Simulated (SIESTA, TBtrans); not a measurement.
# Green-function transport: two Ag(100) faces with their outer planes 2.6 Å apart, first of a series

Aim: the trend of the conductance over a series that starts from two Ag(100) faces with their outer planes 2.6 Å apart. The current runs along the third cell vector; the first and last atoms are layers of the leads.

Calculated with SIESTA 5.4.2 and TBtrans 5.4.2; PBEsol, numerical atomic orbitals (DZP), PseudoDojo norm-conserving files converted to PSML; Green functions with half-infinite leads, in the first sound run; inputs show where later runs differ.

## (1) Set-up

The cell holds 12 atoms: 12 Ag. Cell: a = 2.934 Å, b = 2.934 Å, c = 25.425 Å, α = 90.0°, β = 90.0°, γ = 90.0°. Regions: left electrode layer, 4 atoms (4 Ag); scattering region, 4 atoms (4 Ag); right electrode layer, 4 atoms (4 Ag). The structure's axis is c.

As a file:

```xyz
12
Lattice="2.9345 0.0000 0.0000 0.0000 2.9345 0.0000 0.0000 0.0000 25.4250" Properties=species:S:1:pos:R:3 pbc="T T T"
Ag    0.0000    0.0000    1.0375
Ag    1.4672    1.4672    3.1125
Ag    0.0000    0.0000    5.1875
Ag    1.4672    1.4672    7.2625
Ag    0.0000    0.0000    9.3375
Ag    1.4672    1.4672   11.4125
Ag    0.0000    0.0000   14.0125
Ag    1.4672    1.4672   16.0875
Ag    0.0000    0.0000   18.1625
Ag    1.4672    1.4672   20.2375
Ag    0.0000    0.0000   22.3125
Ag    1.4672    1.4672   24.3875
```

## (2) The electrode

The half-infinite leads enter through self-energies, which come from the Hamiltonian of one bulk principal layer. This run also gives the lead's Fermi level, to which the junction is matched.

File ELEC.fdf:

```
SystemLabel ELEC
NumberOfAtoms 4
NumberOfSpecies 1
%block ChemicalSpeciesLabel
  1 47 Ag
%endblock ChemicalSpeciesLabel
LatticeConstant 1.0 Ang
%block LatticeVectors
  2.934493 0.000000 0.000000
  0.000000 2.934493 0.000000
  0.000000 0.000000 8.300000
%endblock LatticeVectors
AtomicCoordinatesFormat Ang
%block AtomicCoordinatesAndAtomicSpecies
  0.000000 0.000000 1.037500 1
  1.467247 1.467247 3.112500 1
  0.000000 0.000000 5.187500 1
  1.467247 1.467247 7.262500 1
%endblock AtomicCoordinatesAndAtomicSpecies
XC.Functional GGA
XC.Authors PBEsol
PAO.BasisSize DZP
PAO.EnergyShift 0.01 Ry
PAO.SplitNorm 0.15
Mesh.Cutoff 300 Ry
ElectronicTemperature 300 K
Spin non-polarized
MaxSCFIterations 200
SCF.MustConverge true
SCF.DM.Tolerance 0.0001
SCF.H.Tolerance 0.001 eV
SCF.Mixer.Method Pulay
SCF.Mixer.Weight 0.05
SCF.Mixer.History 10
WriteMullikenPop 1
%block kgrid.MonkhorstPack
  10 0 0 0.0
  0 10 0 0.0
  0 0 12 0.0
%endblock kgrid.MonkhorstPack
Diag.ParallelOverK true
TS.HS.Save true
TS.DE.Save true
```

On the command line:

```bash
OMP_NUM_THREADS=1 mpirun -n 4 siesta ELEC.fdf > s0.lead.out
```

Log:

```text
[set-up: chosen lines alone; mixer, timer, moment and ruler lines and repeats of a warning are left out throughout]
                           *  WELCOME TO SIESTA  *
reinit: Reading from file ELEC.fdf
reinit: System Label: ELEC
Semicore shell(s) with  8 electrons included in the valence for Ag
%block PAO.Basis                 # Define Basis set
# WARNING: This information might be incomplete!
Ag                    5                    # Species label, number of l-shells
 n=4   0   1                         # n, l, Nzeta
   2.481
   1.000
 n=5   0   2                         # n, l, Nzeta
   6.830      5.002
   1.000      1.000
 n=4   1   1                         # n, l, Nzeta
   2.799
   1.000
 n=5   1   1                         # n, l, Nzeta
   6.830
   1.000
 n=4   2   2                         # n, l, Nzeta
   4.369      2.861
   1.000      1.000
%endblock PAO.Basis
siesta: System type = bulk
initatomlists: Number of atoms, orbitals, and projectors:      4    76    72
redata: Spin configuration                          = none
redata: Mesh Cutoff                                 =   300.0000 Ry
redata: Max. number of SCF Iter                     =      200
Total number of electrons:    76.000000
siesta: k-grid: Number of k-points = 660
Attempting to read DM from file... Failed...
InitMesh: MESH = 32 x 32 x 90 = 92160
InitMesh: Mesh cutoff (required, used) =   300.000   324.961 Ry
[...]
iscf     Eharris(eV)        E_KS(eV)     FreeEng(eV)     dDmax    Ef(eV) dHmax(eV)
   scf:    1   -16795.236262   -16836.127446   -16836.131079  1.598924 -0.420207 13.713273
   scf:    2   -16846.043468   -16841.210864   -16841.213827  0.208807 -0.742616 11.800889
   scf:    3   -16861.158538   -16855.224770   -16855.228183  0.978559 -2.144773  0.553003
   scf:    4   -16854.997803   -16855.164141   -16855.167494  0.088707 -2.285559  0.816566
   scf:    5   -16855.277016   -16855.227439   -16855.230850  0.052505 -2.322901  0.405739
   scf:    6   -16855.249670   -16855.244547   -16855.247932  0.036654 -2.300903  0.029486
   scf:    7   -16855.244312   -16855.244555   -16855.247945  0.006183 -2.303239  0.030810
mix: Pulay -- inversion failed, > SVD [rank/size] 4 / 6
   scf:    8   -16855.244700   -16855.244638   -16855.248028  0.001168 -2.300554  0.011294
   scf:    9   -16855.244657   -16855.244648   -16855.248038  0.000490 -2.300613  0.007375
   scf:   10   -16855.244657   -16855.244653   -16855.248042  0.000335 -2.300654  0.004705
   scf:   11   -16855.244657   -16855.244655   -16855.248044  0.000227 -2.300682  0.002897
   scf:   12   -16855.244657   -16855.244657   -16855.248045  0.000477 -2.300741  0.000902
   scf:   13   -16855.244656   -16855.244657   -16855.248045  0.000090 -2.300775  0.000019
SCF Convergence by DM+H criterion
max |DM_out - DM_in|         :     0.0000898763
max |H_out - H_in|      (eV) :     0.0000186169
SCF cycle converged after 13 iterations
[...]
siesta: E_KS(eV) =           -16855.2447
[...]
Max    0.004197    constrained
[...]
siesta: Final energy (eV):
siesta:  Band Struct. =   -2417.808027
siesta:       Kinetic =    5751.968580
siesta:       Hartree =    3961.311935
siesta:         Edftu =       0.000000
siesta:       Eso     =       0.000000
siesta:    Ext. field =       0.000000
siesta:         Exch. =   -2350.867690
siesta:         Corr. =    -150.485159
siesta:     Bulk bias =       0.000000
siesta:   Exch.-corr. =   -2501.352850
siesta:  Ion-electron =  -13990.220649
siesta:       Ion-ion =  -10076.951672
siesta:       Ekinion =       0.000000
siesta: D3 dispersion =       0.000000
siesta:         Total =  -16855.244657
siesta:         Fermi =      -2.300775
[...]
WARNING: BASIS_ENTHALPY and BASIS_HARRIS_ENTHALPY files are deprecated. They will be removed in future releases.
[...]
Mulliken Atomic Populations:
Atom #   charge [q] valence [e]  Species
     1    -0.000000   19.000000  Ag
     2     0.000000   19.000000  Ag
     3    -0.000000   19.000000  Ag
     4     0.000000   19.000000  Ag
--------------------
 Total     0.000000
[...]
Job completed
Job completed
```

Elapsed: 25 s, on 4 MPI ranks of Arm Neoverse N1, shared host; peak memory 0.66 GiB.

This step gave:

```yaml
free_energy: -16855.2480 eV
fermi_energy: -2.301 eV
orbitals: 76
largest_coupling_past_the_next_principal_layer: 0 eV
```

SIESTA lists orbital radii in bohr. The longest on the lead's atoms, 6.83 bohr, is 3.61 Å, so two such orbitals overlap up to 7.23 Å; the nearest atoms of layers two apart are 10.58 Å apart. The projectors of the pseudopotentials let the Hamiltonian reach a little farther than the overlap.

A principal layer may touch only the next one. The stored Hamiltonian has no element past the next layer.

## (3) Self-consistent junction, 0 V, case gap 2.6 Å

This step: PBEsol, numerical atomic orbitals (DZP), PseudoDojo norm-conserving files converted to PSML; periodic run of the junction (SIESTA 5.4.2).

The junction runs as a periodic cell, and its Hamiltonian is saved for the transmission.

File DEV.fdf:

```
SystemLabel DEV
NumberOfAtoms 12
NumberOfSpecies 1
%block ChemicalSpeciesLabel
  1 47 Ag
%endblock ChemicalSpeciesLabel
LatticeConstant 1.0 Ang
%block LatticeVectors
  2.934493 0.000000 0.000000
  0.000000 2.934493 0.000000
  0.000000 0.000000 25.425000
%endblock LatticeVectors
AtomicCoordinatesFormat Ang
%block AtomicCoordinatesAndAtomicSpecies
  0.000000 0.000000 1.037500 1
  1.467247 1.467247 3.112500 1
  0.000000 0.000000 5.187500 1
  1.467247 1.467247 7.262500 1
  0.000000 0.000000 9.337500 1
  1.467247 1.467247 11.412500 1
  0.000000 0.000000 14.012500 1
  1.467247 1.467247 16.087500 1
  0.000000 0.000000 18.162500 1
  1.467247 1.467247 20.237500 1
  0.000000 0.000000 22.312500 1
  1.467247 1.467247 24.387500 1
%endblock AtomicCoordinatesAndAtomicSpecies
XC.Functional GGA
XC.Authors PBEsol
PAO.BasisSize DZP
PAO.EnergyShift 0.01 Ry
PAO.SplitNorm 0.15
Mesh.Cutoff 300 Ry
ElectronicTemperature 300 K
Spin non-polarized
MaxSCFIterations 200
SCF.MustConverge true
SCF.DM.Tolerance 0.0001
SCF.H.Tolerance 0.001 eV
SCF.Mixer.Method Pulay
SCF.Mixer.Weight 0.05
SCF.Mixer.History 10
WriteMullikenPop 1
%block kgrid.MonkhorstPack
  10 0 0 0.0
  0 10 0 0.0
  0 0 2 0.0
%endblock kgrid.MonkhorstPack
%block TS.Elecs
  Left
  Right
%endblock TS.Elecs
%block TS.Elec.Left
  HS ELEC.TSHS
  DM-init bulk
  chemical-potential Left
  semi-inf-direction -A3
  electrode-position 1
  bulk true
  Eta 0.0001 eV
  Out-of-core false
  tbt.Out-of-core false
%endblock TS.Elec.Left
%block TS.Elec.Right
  HS ELEC.TSHS
  DM-init bulk
  chemical-potential Right
  semi-inf-direction +A3
  electrode-position end -1
  bulk true
  Eta 0.0001 eV
  Out-of-core false
  tbt.Out-of-core false
%endblock TS.Elec.Right
%block TS.ChemPots
  Left
  Right
%endblock TS.ChemPots
%block TS.ChemPot.Left
  mu V/2
  contour.eq
    begin
      C-Left
      T-Left
    end
%endblock TS.ChemPot.Left
%block TS.Contour.C-Left
  part circle
  from -110.0 eV + V/2 to -10 kT + V/2
  points 40
  method g-legendre
%endblock TS.Contour.C-Left
%block TS.Contour.T-Left
  part tail
  from prev to inf
  points 10
  method g-fermi
%endblock TS.Contour.T-Left
%block TS.ChemPot.Right
  mu -V/2
  contour.eq
    begin
      C-Right
      T-Right
    end
%endblock TS.ChemPot.Right
%block TS.Contour.C-Right
  part circle
  from -110.0 eV - V/2 to -10 kT - V/2
  points 40
  method g-legendre
%endblock TS.Contour.C-Right
%block TS.Contour.T-Right
  part tail
  from prev to inf
  points 10
  method g-fermi
%endblock TS.Contour.T-Right
TS.Elecs.Neglect.Principal true
TS.Contours.Eq.Pole 2.5 eV
%block TS.Contours.nEq
  neq
%endblock TS.Contours.nEq
%block TS.Contour.nEq.neq
  part line
  from -|V|/2 - 5 kT to |V|/2 + 5 kT
  delta 0.02 eV
  method mid-rule
%endblock TS.Contour.nEq.neq
Diag.ParallelOverK true
SaveElectrostaticPotential true
DM.UseSaveDM true
SolutionMethod diagon
TS.HS.Save true
```

On the command line:

```bash
OMP_NUM_THREADS=1 mpirun -n 4 siesta DEV.fdf > s0.scf0.out
```

Log:

```text
[set-up: chosen lines alone; mixer, timer, moment and ruler lines and repeats of a warning are left out throughout]
                           *  WELCOME TO SIESTA  *
reinit: Reading from file DEV.fdf
reinit: System Label: DEV
Semicore shell(s) with  8 electrons included in the valence for Ag
# WARNING: This information might be incomplete!
siesta: System type = bulk
initatomlists: Number of atoms, orbitals, and projectors:     12   228   216
redata: Spin configuration                          = none
redata: Mesh Cutoff                                 =   300.0000 Ry
redata: Max. number of SCF Iter                     =      200
Total number of electrons:   228.000000
siesta: k-grid: Number of k-points = 116
Attempting to read DM from file... Failed...
InitMesh: MESH = 32 x 32 x 270 = 276480
InitMesh: Mesh cutoff (required, used) =   300.000   311.679 Ry
[...]
iscf     Eharris(eV)        E_KS(eV)     FreeEng(eV)     dDmax    Ef(eV) dHmax(eV)
   scf:    1   -50378.372209   -50505.241421   -50505.255413  1.689255 -0.473242 20.156725
   scf:    2   -50513.769816   -50516.294463   -50516.304230  0.278872 -0.781245 29.766574
   scf:    3   -50530.302751   -50526.590630   -50526.600824  0.079491 -0.887655 12.051464
   scf:    4   -50582.261681   -50558.935512   -50558.941784  0.624055 -1.766700  7.761658
   scf:    5   -50568.119410   -50565.236660   -50565.243420  0.331077 -2.197928  1.227120
   scf:    6   -50565.072299   -50565.237763   -50565.244196  0.055552 -2.280059  1.296435
   scf:    7   -50565.359617   -50565.311756   -50565.318482  0.027835 -2.261924  0.245070
   scf:    8   -50565.305783   -50565.310752   -50565.317514  0.007377 -2.272526  0.535864
   scf:    9   -50565.244138   -50565.282140   -50565.288789  0.009381 -2.302169  1.126855
   scf:   10   -50565.289499   -50565.285877   -50565.292541  0.002628 -2.304328  1.068750
   scf:   11   -50565.310609   -50565.323954   -50565.330833  0.046977 -2.306311  0.457902
   scf:   12   -50565.328422   -50565.328106   -50565.334979  0.003020 -2.318418  0.053978
   scf:   13   -50565.327064   -50565.328153   -50565.335002  0.004005 -2.330560  0.115188
   scf:   14   -50565.328404   -50565.328577   -50565.335436  0.003011 -2.330936  0.059846
   scf:   15   -50565.328551   -50565.328619   -50565.335478  0.000924 -2.330878  0.035913
   scf:   16   -50565.328644   -50565.328640   -50565.335499  0.000153 -2.330981  0.002845
   scf:   17   -50565.328641   -50565.328641   -50565.335499  0.000040 -2.330961  0.000913
SCF Convergence by DM+H criterion
max |DM_out - DM_in|         :     0.0000400512
max |H_out - H_in|      (eV) :     0.0009130283
SCF cycle converged after 17 iterations
[...]
siesta: E_KS(eV) =           -50565.3286
[...]
Max    0.590614    constrained
[...]
siesta: Final energy (eV):
siesta:  Band Struct. =   -7256.948846
siesta:       Kinetic =   17256.534429
siesta:       Hartree =   12495.593348
siesta:         Edftu =       0.000000
siesta:       Eso     =       0.000000
siesta:    Ext. field =       0.000000
siesta:         Exch. =   -7051.903499
siesta:         Corr. =    -451.113539
siesta:     Bulk bias =       0.000000
siesta:   Exch.-corr. =   -7503.017038
siesta:  Ion-electron =  -43199.548431
siesta:       Ion-ion =  -29614.890948
siesta:       Ekinion =       0.000000
siesta: D3 dispersion =       0.000000
siesta:         Total =  -50565.328641
siesta:         Fermi =      -2.330961
siesta: Atomic forces (eV/Ang):
siesta:      1    0.000001    0.000001    0.002242
siesta:      2   -0.000002   -0.000002   -0.005947
siesta:      3    0.000001    0.000001   -0.007853
siesta:      4   -0.000001   -0.000001   -0.000137
siesta:      5    0.000001    0.000001    0.076753
siesta:      6   -0.000001   -0.000001    0.590614
siesta:      7    0.000001    0.000001   -0.590613
siesta:      8   -0.000001   -0.000001   -0.076753
siesta:      9    0.000001    0.000001    0.000137
siesta:     10   -0.000002   -0.000002    0.007854
siesta:     11    0.000001    0.000001    0.005947
siesta:     12   -0.000002   -0.000002   -0.002242
siesta: ----------------------------------------
siesta:    Tot   -0.000003   -0.000003    0.000002
[...]
WARNING: BASIS_ENTHALPY and BASIS_HARRIS_ENTHALPY files are deprecated. They will be removed in future releases.
[...]
Mulliken Atomic Populations:
Atom #   charge [q] valence [e]  Species
     1    -0.000264   19.000264  Ag
     2     0.000065   18.999935  Ag
     3    -0.000147   19.000147  Ag
     4    -0.002404   19.002404  Ag
     5    -0.042921   19.042921  Ag
     6     0.045671   18.954329  Ag
     7     0.045671   18.954329  Ag
     8    -0.042921   19.042921  Ag
     9    -0.002403   19.002403  Ag
    10    -0.000147   19.000147  Ag
    11     0.000065   18.999935  Ag
    12    -0.000264   19.000264  Ag
--------------------
 Total    -0.000000
[...]
Job completed
Job completed
```

The job ended after 62 s (4 MPI ranks; peak memory 0.8 GiB).

This step gave:

* free energy: -50565.3355 eV
* Fermi energy: -2.331 eV
* orbitals: 228
* lead step: -0.02054 eV

This run is periodic; the leads' self-energies come in only at the next step. Counted from each run's Fermi level, the end layer's on-site energies lie 0.021 eV from those of the bulk electrode, a small step on average.

(Continued in part 2 of 3.)

[Logs are printed without paths, hosts, clocks, repeated set-up lines and the standing remarks that a program may print on its own settings, such as how far it seeks lower states.]

[Hosts, paths, dates, database ids (printed as entryN), source tags and the programs' standing remarks are cut or masked in the printed files.]

[The hand estimate by Mott's formula is printed only where it lies within 25 % of the full integral.]
